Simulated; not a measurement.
# What CuF (model cell, started as wurtzite) distorts into, part 2 of 3

Aim: this structure of CuF (model cell, started as wurtzite) is to be tested for unstable modes, and one is followed downhill.

DFT PBEsol, scalar-relativistic, plane waves, PAW.

So far. Step 4 (The mode frozen in, largest atomic shift 0.22 Å): The run ends at a pressure of 0.65 GPa, with forces up to 0.16 eV/Å. Step 5 (Energy along the mode, all amplitudes (two of the runs …): The lowest of the steps tried is at 0.22 Å, 2.71 meV/atom below the parent; the bottom of the well need not coincide with a step.

The structure was built from a prototype and need not be the compound's stable phase.

## (6) Relaxing from the distorted cell

Starting from the lowest point found, all atoms and the cell are let go, so that strain and other modes of the same symmetry can join in.

Contents of input.yaml:

```yaml
crystal:
  lattice:
    - [2.7533824351, -2.4657e-06, 0.0]
    - [-1.3766890822, 2.384500368, 0.0]
    - [0.0, 0.0, 6.7521585394]
  atoms:
    - { symbol: Cu, position: [0.2872020522, 0.5744041044, 0.047034047] }
    - { symbol: Cu, position: [0.7127979478, 0.4255958956, 0.547034047] }
    - { symbol: F, position: [0.3178789543, 0.6357579087, 0.327965953] }
    - { symbol: F, position: [0.6821210457, 0.3642420913, 0.827965953] }
kpoints:
  mp_grid: { grid: [15, 15, 6] }
hamiltonian:
  xc: pbesol
scf:
  occupations: { method: methfessel_paxton, width: 0.15 }
output:
  forces: true
  stress: true
  eigenvalues: true
  write_density: true
  write_potential: true
  elf: true
  volumetric_format: npy
relax:
  adjacent_minimum: "off"
  f_tol: 0.002
  max_steps: 120
  cell: { stress_tol: 0.03 }
```

Started as:

```
$ dft run input.yaml --threads 4 --pin off --max-ram 7168MiB --backend cpu --events-out ev --progress --plain --runs-dir out
```

Numbers of over 12 decimals in the logs are rounded to 6 here.

The program printed:

```text
[...]
Crystal: 4 atoms, lattice volume = 44.331 Å³
Basis set: ecut = 420 eV, 857 PW (Γ), exchange–correlation on 40×40×96 points (8 copies of the dense FFT grid, shifted against one another)
Bands: 32, of which v1, the nominal top of the filled ones, is band 26 counted from 1 (25 counted from 0)
Symmetry: 4 space group operations
[...]
k-points: 256 of 1350 (time reversal used)
[...]
SCF iter   1: F=—  HF=-14776.301767 eV  |F-HF|=—  |Δ(HF+E_count)|=         —  Δρ=2.27e-2  dr2=1.44e-1  ethr=1.77e-3  ⟨swp⟩=5.0  Hψ=28729  notcnv=0
[...]
SCF iter   7: F=-14776.260322 eV  HF=-14776.260322 eV  |F-HF|=4.73e-9  |Δ(HF+E_count)|=   9.13e-9  S|Δr|=    0.00e0  Δρ=4.29e-6  dr2=4.94e-9  ethr=1.92e-10  ⟨swp⟩=7.2  Hψ=47135  notcnv=0
SCF 1 converged in 7 iterations: F = -14776.260322 eV  dr2 = 4.94e-9
[...]
relax step   1: F+E_penalty+E_count = -14776.26032228 eV  Δ(F+E_penalty+E_count) = +0.000e0 eV  max|allowed force component| = 1.609e-1 eV/Å  Δτ_max = 0.0000 Å  P = +0.654 GPa  Ω = 44.331 Å³  (7 SCF iters, dr2 threshold 1.00e-7 eV, accepted)
Crystal: 4 atoms, lattice volume = 44.476 Å³
Basis set: ecut = 420 eV, 859 PW (Γ), exchange–correlation on 40×40×96 points (8 copies of the dense FFT grid, shifted against one another)
[...]
iter 1 solved again at ethr=9.90e-7 eV; its pass at ethr=3.10e-3 eV (dr2=5.15e-4 eV) is discarded
[...]
SCF iter   5: F=-14776.262366 eV  HF=-14776.262366 eV  |F-HF|=1.20e-8  |Δ(HF+E_count)|=   2.10e-8  S|Δr|=    0.00e0  Δρ=1.75e-5  dr2=2.72e-8  ethr=7.69e-10  ⟨swp⟩=9.0  Hψ=57547  notcnv=0
SCF 2 converged in 5 iterations: F = -14776.262366 eV  dr2 = 2.72e-8
relax step   2: F+E_penalty+E_count = -14776.26236592 eV  Δ(F+E_penalty+E_count) = -2.044e-3 eV  max|allowed force component| = 1.297e-1 eV/Å  Δτ_max = 0.0036 Å  P = +0.275 GPa  Ω = 44.476 Å³  energy of the carried Pulay correction = -6.378e-4 eV  (5 SCF iters, dr2 threshold 4.00e-7 eV, accepted)
Crystal: 4 atoms, lattice volume = 44.601 Å³
Basis set: ecut = 420 eV, 871 PW (Γ), exchange–correlation on 40×40×96 points (8 copies of the dense FFT grid, shifted against one another)
[...]
SCF iter   6: F=-14776.266448 eV  HF=-14776.266448 eV  |F-HF|=5.00e-9  |Δ(HF+E_count)|=   9.73e-8  S|Δr|=    0.00e0  Δρ=9.76e-6  dr2=8.60e-9  ethr=7.69e-10  ⟨swp⟩=9.0  Hψ=59254  notcnv=0
SCF 3 converged in 6 iterations: F = -14776.266448 eV  dr2 = 8.60e-9
relax step   3: F+E_penalty+E_count = -14776.26644784 eV  Δ(F+E_penalty+E_count) = -4.082e-3 eV  max|allowed force component| = 3.472e-2 eV/Å  Δτ_max = 0.0245 Å  P = +0.074 GPa  Ω = 44.601 Å³  energy of the carried Pulay correction = -1.182e-3 eV  (6 SCF iters, dr2 threshold 4.00e-7 eV, accepted)
[... from here on, the SCF cycles and remarks between the steps are left out ...]
relax step   4: F+E_penalty+E_count = -14776.26618934 eV  Δ(F+E_penalty+E_count) = +2.585e-4 eV  max|allowed force component| = 4.675e-2 eV/Å  Δτ_max = 0.0903 Å  P = -0.260 GPa  Ω = 45.435 Å³  energy of the carried Pulay correction = -4.795e-3 eV  (7 SCF iters, dr2 threshold 1.04e-7 eV, accepted)
relax step   5: F+E_penalty+E_count = -14776.27138994 eV  Δ(F+E_penalty+E_count) = -5.201e-3 eV  max|allowed force component| = 2.054e-2 eV/Å  Δτ_max = 0.0378 Å  P = -0.522 GPa  Ω = 45.256 Å³  energy of the carried Pulay correction = -4.024e-3 eV  (7 SCF iters, dr2 threshold 4.00e-7 eV, accepted)
relax step   6: F+E_penalty+E_count = -14776.27561414 eV  Δ(F+E_penalty+E_count) = -4.224e-3 eV  max|allowed force component| = 1.128e-2 eV/Å  Δτ_max = 0.0941 Å  P = +0.349 GPa  Ω = 44.913 Å³  energy of the carried Pulay correction = -2.544e-3 eV  (7 SCF iters, dr2 threshold 4.00e-7 eV, accepted)
relax step   7: F+E_penalty+E_count = -14776.27556754 eV  Δ(F+E_penalty+E_count) = +4.659e-5 eV  max|allowed force component| = 9.154e-3 eV/Å  Δτ_max = 0.0711 Å  P = -0.199 GPa  Ω = 45.094 Å³  energy of the carried Pulay correction = -3.326e-3 eV  (6 SCF iters, dr2 threshold 4.00e-7 eV, accepted)
relax step   8: F+E_penalty+E_count = -14776.27568011 eV  Δ(F+E_penalty+E_count) = -1.126e-4 eV  max|allowed force component| = 3.989e-3 eV/Å  Δτ_max = 0.0138 Å  P = -0.092 GPa  Ω = 45.118 Å³  energy of the carried Pulay correction = -3.432e-3 eV  (6 SCF iters, dr2 threshold 4.00e-7 eV, accepted)
relax step   9: F+E_penalty+E_count = -14776.27580640 eV  Δ(F+E_penalty+E_count) = -1.263e-4 eV  max|allowed force component| = 9.565e-4 eV/Å  Δτ_max = 0.0119 Å  P = +0.017 GPa  Ω = 45.101 Å³  energy of the carried Pulay correction = -3.356e-3 eV  (5 SCF iters, dr2 threshold 1.19e-7 eV, accepted)
relax step  10: F+E_penalty+E_count = -14776.27577335 eV  Δ(F+E_penalty+E_count) = +3.305e-5 eV  max|allowed force component| = 6.248e-4 eV/Å  Δτ_max = 0.0204 Å  P = -0.020 GPa  Ω = 45.114 Å³  energy of the carried Pulay correction = -3.413e-3 eV  (7 SCF iters, dr2 threshold 3.21e-9 eV, accepted)
relax step  11: F+E_penalty+E_count = -14776.27580435 eV  Δ(F+E_penalty+E_count) = -3.100e-5 eV  max|allowed force component| = 1.300e-4 eV/Å  Δτ_max = 0.0007 Å  P = -0.000 GPa  Ω = 45.107 Å³  energy of the carried Pulay correction = -3.383e-3 eV  (5 SCF iters, dr2 threshold 3.25e-9 eV, accepted)
relax step  12: F+E_penalty+E_count = -14776.27998910 eV  Δ(F+E_penalty+E_count) = -4.185e-3 eV  max|allowed force component| = 1.009e-3 eV/Å  Δτ_max = 0.0000 Å  P = +0.157 GPa  Ω = 45.107 Å³  stress off target by 3.18e-1 GPa  SCF on the basis re-selected at this cell (its energy is not comparable with the rows above)  (7 SCF iters)
relax step  13: F+E_penalty+E_count = -14776.27971894 eV  Δ(F+E_penalty+E_count) = +2.702e-4 eV  max|allowed force component| = 9.592e-5 eV/Å  Δτ_max = 0.0004 Å  P = +0.039 GPa  Ω = 45.206 Å³  energy of the carried Pulay correction = -4.479e-4 eV  (5 SCF iters, dr2 threshold 2.52e-7 eV, accepted)
relax step  14: F+E_penalty+E_count = -14776.27953876 eV  Δ(F+E_penalty+E_count) = +1.802e-4 eV  max|allowed force component| = 1.047e-3 eV/Å  Δτ_max = 0.0005 Å  P = +0.000 GPa  Ω = 45.247 Å³  energy of the carried Pulay correction = -6.400e-4 eV  (5 SCF iters, dr2 threshold 1.71e-8 eV, accepted)
relax step  15: F+E_penalty+E_count = -14776.28019723 eV  Δ(F+E_penalty+E_count) = -6.585e-4 eV  max|allowed force component| = 1.080e-3 eV/Å  Δτ_max = 0.0000 Å  P = +0.011 GPa  Ω = 45.247 Å³  stress off target by 4.31e-2 GPa  SCF on the basis re-selected at this cell (its energy is not comparable with the rows above)  (7 SCF iters)
relax step  16: F+E_penalty+E_count = -14776.28013234 eV  Δ(F+E_penalty+E_count) = +6.489e-5 eV  max|allowed force component| = 1.918e-3 eV/Å  Δτ_max = 0.0003 Å  P = +0.004 GPa  Ω = 45.262 Å³  energy of the carried Pulay correction = -6.913e-5 eV  (5 SCF iters, dr2 threshold 4.64e-9 eV, accepted)
[...]
SCF iter   7: F=-14776.280190 eV  HF=-14776.280190 eV  |F-HF|=7.28e-12  |Δ(HF+E_count)|=  1.82e-12  S|Δr|=    0.00e0  Δρ=1.08e-7  dr2=1.71e-12  ethr=1.00e-12  ⟨swp⟩=5.0  Hψ=32890  notcnv=0
SCF 17 converged in 7 iterations: F = -14776.280190 eV  dr2 = 1.71e-12
relax step  17: F+E_penalty+E_count = -14776.28019046 eV  Δ(F+E_penalty+E_count) = -5.812e-5 eV  max|allowed force component| = 1.918e-3 eV/Å  Δτ_max = 0.0000 Å  P = +0.005 GPa  Ω = 45.262 Å³  stress off target by 7.66e-3 GPa  SCF on the basis re-selected at this cell (its energy is not comparable with the rows above)  (7 SCF iters)
[...]
SCF converged after 7 iterations
[...]
Free energy (F): -14776.280190 eV
[...]
Internal energy: -14776.284048 eV  (E = F + TS)
E sigma→0 (E₀):  -14776.281155 eV
Entropy (-TS):   0.003857 eV (0.964 meV/atom)
Fermi energy:    9.786308 eV
[...]
--- Forces (eV/Å), atoms counted from 1 ---
  atom   1  Cu    -0.00000000    -0.00003269     0.00191766
  atom   2  Cu     0.00000000     0.00003269     0.00191766
  atom   3  F     -0.00000000    -0.00000991    -0.00191749
  atom   4  F      0.00000000     0.00000991    -0.00191749
  max |Σ_I F_I| component: 3.32e-7 eV/Å
--- Stress (GPa, compression-positive) ---
        0.003795       0.000000      -0.000000
        0.000000       0.007661       0.000000
       -0.000000       0.000000       0.003689
  P = ⅓ Tr σ = 0.0050 GPa (0.050 kbar)
--- Band table (eV; the first three rows and the last of 256) ---
  k-point 0: bands = [... 22 lower, 8.5721, 8.7193, 8.9413, 9.6071, 9.6545, 12.9558, 15.4947, 21.2753, ... 2 higher]
  k-point 1: bands = [... 22 lower, 8.5989, 8.7872, 8.9184, 9.5534, 9.8022, 12.5327, 15.9713, 20.5130, ... 2 higher]
  k-point 2: bands = [... 22 lower, 8.6705, 8.8545, 8.9643, 9.4038, 10.2331, 11.7173, 16.9592, 19.3110, ... 2 higher]
  k-point 255: bands = [... 22 lower, 8.7983, 8.7983, 9.2771, 9.2771, 13.3910, 13.3910, 18.8967, 18.8967, ... 2 higher]
--- Relaxed structure (14 steps of the walk, 14 accepted, 3 SCFs on fresh bases) ---
  F+E_penalty+E_count = -14776.28019046 eV   max|allowed force component| = 1.918e-3 eV/Å   (the final SCF, on the basis selected at the relaxed cell)
  cell:  # Å, volume = 45.2624 Å³
    - [2.713095, -2.429616454975632e-6, 0.0]
    - [-1.356545, 2.432983, 0.0]
    - [0.0, 0.0, 6.856998]
  atoms:
    - { symbol: Cu, position: [0.250020, 0.500041, 0.050486] }
    - { symbol: Cu, position: [0.749980, 0.499959, 0.550486] }
    - { symbol: F, position: [0.250063, 0.500127, 0.324514] }
    - { symbol: F, position: [0.749937, 0.499873, 0.824514] }
```

It took 2.2 min on 4 threads of Arm Neoverse V2, shared host; peak memory 0.57 GiB.

The steps of the relaxation:

```
step  energy less that of the first step (eV)  largest force component (eV/Å)  pressure (GPa)  volume (Å³)
   1                                   0.0000                          0.1609            0.65        44.33
   2                                  -0.0020                          0.1297            0.28        44.48
   3                                  -0.0061                          0.0347            0.07        44.60
   4                                  -0.0059                          0.0467           -0.26        45.43
   5                                  -0.0111                          0.0205           -0.52        45.26
   6                                  -0.0153                          0.0113            0.35        44.91
   7                                  -0.0152                          0.0092           -0.20        45.09
   8                                  -0.0154                          0.0040           -0.09        45.12
   9                                  -0.0155                          0.0010            0.02        45.10
  10                                  -0.0155                          0.0006           -0.02        45.11
  11                                  -0.0155                          0.0001            0.00        45.11
 12*                                  -0.0197                          0.0010            0.16        45.11
  13                                  -0.0194                          0.0001            0.04        45.21
  14                                  -0.0192                          0.0010            0.00        45.25
 15*                                  -0.0199                          0.0011            0.01        45.25
  16                                  -0.0198                          0.0019            0.00        45.26
 17*                                  -0.0199                          0.0019            0.01        45.26
```

Relaxation steps marked * repeat the geometry before them on a plane-wave basis chosen anew for their cell, so energy and pressure can jump there.

The run keeps the 4 symmetry operations that it works with, so distortions that break them were not tested.

```
     cell as run  before   after  change
           a (Å)   2.753   2.713  -1.5 %
           b (Å)   2.753   2.786  +1.2 %
           c (Å)   6.752   6.857  +1.6 %
           γ (°)  120.00  119.14  -0.7 %
volume (Å³/atom)   11.08   11.32  +2.1 %
```

The atoms that moved most (Å, as changes of fractional coordinates times the final cell):

```
atom     dx      dy      dz  length
  F4  0.000   0.330  -0.024   0.331
  F3  0.000  -0.330  -0.024   0.331
 Cu1  0.000  -0.181   0.024   0.182
 Cu2  0.000   0.181   0.024   0.182
```

Final coordinates:

```
Cu F
1.0
     2.71309    0.00000    0.00000
    -1.35655    2.43298    0.00000
     0.00000    0.00000    6.85700
Cu F
2 2
Direct
  0.25002 0.50004 0.05049
  0.74998 0.49996 0.55049
  0.25006 0.50013 0.32451
  0.74994 0.49987 0.82451
```

Numbers from this step:

* pressure: 0.005048 GPa
* volume per atom: 11.32 Å³

ELF in the ac plane at fractional y = 0.500, with atoms of Cu and F within 0.2 Å of it. It is the smooth field of the valence electrons, not physical close to the nuclei.

Values, 24 rows by 14 columns, each cell a mean:
```
0.11 0.14 0.20 0.24 0.24 0.20 0.14 0.11 0.12 0.21 0.29 0.29 0.21 0.12
0.19 0.09 0.09 0.09 0.09 0.09 0.09 0.19 0.42 0.60 0.66 0.66 0.60 0.42
0.64 0.31 0.10 0.05 0.05 0.10 0.31 0.64 0.79 0.77 0.71 0.71 0.77 0.79
0.79 0.54 0.18 0.05 0.05 0.18 0.54 0.79 0.81 0.71 0.52 0.52 0.71 0.81
0.76 0.54 0.18 0.03 0.03 0.18 0.54 0.76 0.80 0.72 0.57 0.57 0.72 0.80
0.60 0.35 0.11 0.03 0.03 0.11 0.35 0.60 0.74 0.77 0.76 0.76 0.77 0.74
0.26 0.15 0.07 0.04 0.04 0.07 0.15 0.26 0.38 0.47 0.52 0.52 0.47 0.38
0.11 0.10 0.10 0.09 0.09 0.10 0.10 0.11 0.11 0.12 0.13 0.13 0.12 0.11
0.16 0.15 0.15 0.14 0.14 0.15 0.15 0.16 0.18 0.22 0.27 0.27 0.22 0.18
0.22 0.19 0.16 0.16 0.16 0.16 0.19 0.22 0.31 0.54 0.73 0.73 0.54 0.31
0.22 0.18 0.14 0.14 0.14 0.14 0.18 0.22 0.37 0.70 0.90 0.90 0.70 0.37
0.18 0.12 0.10 0.12 0.12 0.10 0.12 0.18 0.28 0.48 0.66 0.66 0.48 0.28
0.11 0.10 0.18 0.26 0.26 0.18 0.10 0.11 0.16 0.22 0.27 0.27 0.22 0.16
0.22 0.46 0.63 0.68 0.68 0.63 0.46 0.22 0.10 0.08 0.09 0.09 0.08 0.10
0.61 0.78 0.78 0.72 0.72 0.78 0.78 0.61 0.29 0.10 0.05 0.05 0.10 0.29
0.78 0.81 0.71 0.52 0.52 0.71 0.81 0.78 0.55 0.19 0.05 0.05 0.19 0.55
0.77 0.80 0.72 0.56 0.56 0.72 0.80 0.77 0.54 0.18 0.03 0.03 0.18 0.54
0.60 0.73 0.76 0.75 0.75 0.76 0.73 0.60 0.35 0.11 0.03 0.03 0.11 0.35
0.26 0.37 0.47 0.51 0.51 0.47 0.37 0.26 0.14 0.07 0.04 0.04 0.07 0.14
0.11 0.12 0.13 0.14 0.14 0.13 0.12 0.11 0.10 0.10 0.08 0.08 0.10 0.10
0.17 0.19 0.24 0.29 0.29 0.24 0.19 0.17 0.15 0.15 0.14 0.14 0.15 0.15
0.22 0.30 0.52 0.70 0.70 0.52 0.30 0.22 0.19 0.16 0.16 0.16 0.16 0.19
0.22 0.37 0.70 0.90 0.90 0.70 0.37 0.22 0.17 0.14 0.14 0.14 0.14 0.17
0.18 0.29 0.51 0.70 0.70 0.51 0.29 0.18 0.13 0.10 0.12 0.12 0.10 0.13
```
Columns run along a (2.7 Å), rows up along c (6.9 Å). Atoms in or near the plane, at fractional coordinates: Cu at (0.25, 0.05), Cu at (0.75, 0.55), F at (0.25, 0.32), F at (0.75, 0.82).

Valence density in the ac plane at fractional y = 0.500, with atoms of Cu and F within 0.2 Å of it. It is the smooth field of the valence electrons, not physical close to the nuclei.

Ten steps, logarithmic in the rise over the least value, from '_' (0 e/Å³) to '@' (59 e/Å³), each cell a mean:
```
..::--====--::..____....____
..................::::::::..
..____________..--==++++==--
::..________..::==++****++==
::____________::--++****++--
..____________..::--====--::
________________....::::....
________________....::::....
..____________..::==++++==::
::..________..::++##%%%%##++
--..________..--++%%@@@@%%++
::..________..::==**%%%%**==
..____________..::==++++==::
....::::::::................
..--==++++==--..____________
::==++****++==::..________..
::--++****++--::____________
..::--====--::..____________
__....::::....______________
__....::::....______________
..::==++++==::..____________
::++##%%%%##++::..________..
--++%%@@@@%%++--..________..
::==##%%%%##==::..________..
```
Columns run along a (2.7 Å), rows up along c (6.9 Å). Atoms in or near the plane, at fractional coordinates: Cu at (0.25, 0.05), Cu at (0.75, 0.55), F at (0.25, 0.32), F at (0.75, 0.82).

Electrostatic potential energy in the ac plane at fractional y = 0.500, with atoms of Cu and F within 0.2 Å of it. With pseudopotentials it is smooth inside the atoms' cores, unlike the true potential.

Values in eV, 24 rows by 14 columns, each cell a mean:
```
  0 -13 -24 -30 -30 -24 -13   0   7  10  10  10  10   7
  8   4  -1  -5  -5  -1   4   8   8   2  -3  -3   2   8
  8  11  10  10  10  10  11   8 -11 -25 -31 -31 -25 -11
  0  13  12  13  13  12  13   0 -23 -34 -37 -37 -34 -23
  3  14  13  14  14  13  14   3 -21 -32 -37 -37 -32 -21
 11  13  14  14  14  14  13  11  -3 -19 -26 -26 -19  -3
 11  13  13  14  14  13  13  11   9   4  -1  -1   4   9
  8  11  12  13  13  12  11   8   3  -3  -7  -7  -3   3
 -2   7  10  12  12  10   7  -2 -15 -27 -32 -32 -27 -15
-16   1   9  10  10   9   1 -16 -34 -42 -43 -43 -42 -34
-22  -2   8  10  10   8  -2 -22 -38 -44 -43 -43 -44 -38
-14   2   9  11  11   9   2 -14 -32 -41 -43 -43 -41 -32
 -2   6  10  11  11  10   6  -2 -15 -26 -32 -32 -26 -15
  8   7   1  -5  -5   1   7   8   5   0  -3  -3   0   5
  8  -9 -24 -30 -30 -24  -9   8  10  10   9   9  10  10
  0 -23 -33 -37 -37 -33 -23   0  13  12  13  13  12  13
  2 -22 -33 -37 -37 -33 -22   2  14  13  14  14  13  14
 11  -3 -19 -25 -25 -19  -3  11  13  14  14  14  14  13
 11  10   5   0   0   5  10  11  13  14  14  14  14  13
  8   3  -3  -7  -7  -3   3   8  11  12  13  13  12  11
 -2 -16 -28 -33 -33 -28 -16  -2   7  10  12  12  10   7
-15 -33 -41 -43 -43 -41 -33 -15   1   9  11  11   9   1
-22 -38 -44 -43 -43 -44 -38 -22  -2   8  10  10   8  -2
-16 -33 -42 -43 -43 -42 -33 -16   1   9  11  11   9   1
```
Columns run along a (2.7 Å; values clipped at the 3rd and 97th percentile), rows up along c (6.9 Å). Atoms in or near the plane, at fractional coordinates: Cu at (0.25, 0.05), Cu at (0.75, 0.55), F at (0.25, 0.32), F at (0.75, 0.82).

The distorted start has space group Cmc2_1; the relaxation ends in Fmm2.

## (7) The new phase in its own primitive cell

The relaxed structure is symmetrised, reduced to its primitive cell and relaxed tightly, as its phonons need.

System of this step: CuF (model cell, started as wurtzite). Symmetry: Fmm2, No. 42, orthorhombic system. Conventional cell: a = 2.713 Å, b = 4.866 Å, c = 6.857 Å, α = 90.00°, β = 90.00°, γ = 90.00°. Cu has 3 F at 1.88 to 2.06 Å nearest. Nearest to F lie 3 Cu at 1.88 to 2.06 Å. Farther neighbours and most contacts between anions are not listed.

Contents of input.yaml:

```yaml
crystal:
  lattice:
    - [0.0, 2.4329813957, 3.4284990709]
    - [1.3565472513, 0.0, 3.4284990709]
    - [1.3565472513, 2.4329813957, 0.0]
  atoms:
    - { symbol: Cu, position: [0.3004864514, 0.3004864514, 0.6995135486] }
    - { symbol: F, position: [0.5745135486, 0.5745135486, 0.4254864514] }
kpoints:
  mp_grid: { grid: [16, 16, 16] }
hamiltonian:
  xc: pbesol
scf:
  occupations: { method: methfessel_paxton, width: 0.15 }
output:
  forces: true
  stress: true
  eigenvalues: true
relax:
  adjacent_minimum: "off"
  f_tol: 0.001
  max_steps: 60
  cell: { stress_tol: 0.01 }
```

The program printed:

```text
[...]
Crystal: 2 atoms, lattice volume = 22.631 Å³
Basis set: ecut = 420 eV, 439 PW (Γ), exchange–correlation on 60×50×40 points (8 copies of the dense FFT grid, shifted against one another)
Bands: 17, of which v1, the nominal top of the filled ones, is band 13 counted from 1 (12 counted from 0)
Symmetry: 4 space group operations
[...]
k-points: 621 of 4096 (time reversal used)
[...]
k-point 620: bands = [... 9 lower, 7.9671, 8.1043, 8.7174, 8.9400, 12.9545, 15.4934, 29.9657, 30.9203]
--- Relaxed structure (5 steps of the walk, 5 accepted, 3 SCFs on fresh bases) ---
[...]
cell:  # Å, volume = 22.6329 Å³
    - [0.0, 2.433205, 3.428645]
    - [1.356466, 0.0, 3.428645]
    - [1.356466, 2.433205, 0.0]
  atoms:
    - { symbol: Cu, position: [0.300500, 0.300500, 0.699500] }
    - { symbol: F, position: [0.574500, 0.574500, 0.425500] }
[key lines of the parts left out:]
SCF converged after 6 iterations
Free energy (F): -7388.140132 eV
Fermi energy:    9.784854 eV
P = ⅓ Tr σ = -0.0000 GPa (-0.000 kbar)
```

Wall time 46 s (4 threads); peak memory 0.59 GiB.

Little changed from the start: no atom moved by 0.005 Å and no cell edge by 0.1 %.

Numbers from this step:

| Property | Result |
| --- | --- |
| pressure | -1.41e-5 GPa |

The largest force component left is 0.066 meV/Å and the pressure is 0.000 GPa, within the tolerances set. The cell now holds 11.32 Å³/atom.

(Part 2 of 3 ends here.)

[Logs are printed without paths, hosts, clocks, repeated set-up lines and the standing remarks that a program may print on its own settings, such as how far it seeks lower states.]

[Hosts, paths, dates, database ids (printed as entryN), source tags and the programs' standing remarks are cut or masked in the printed files.]
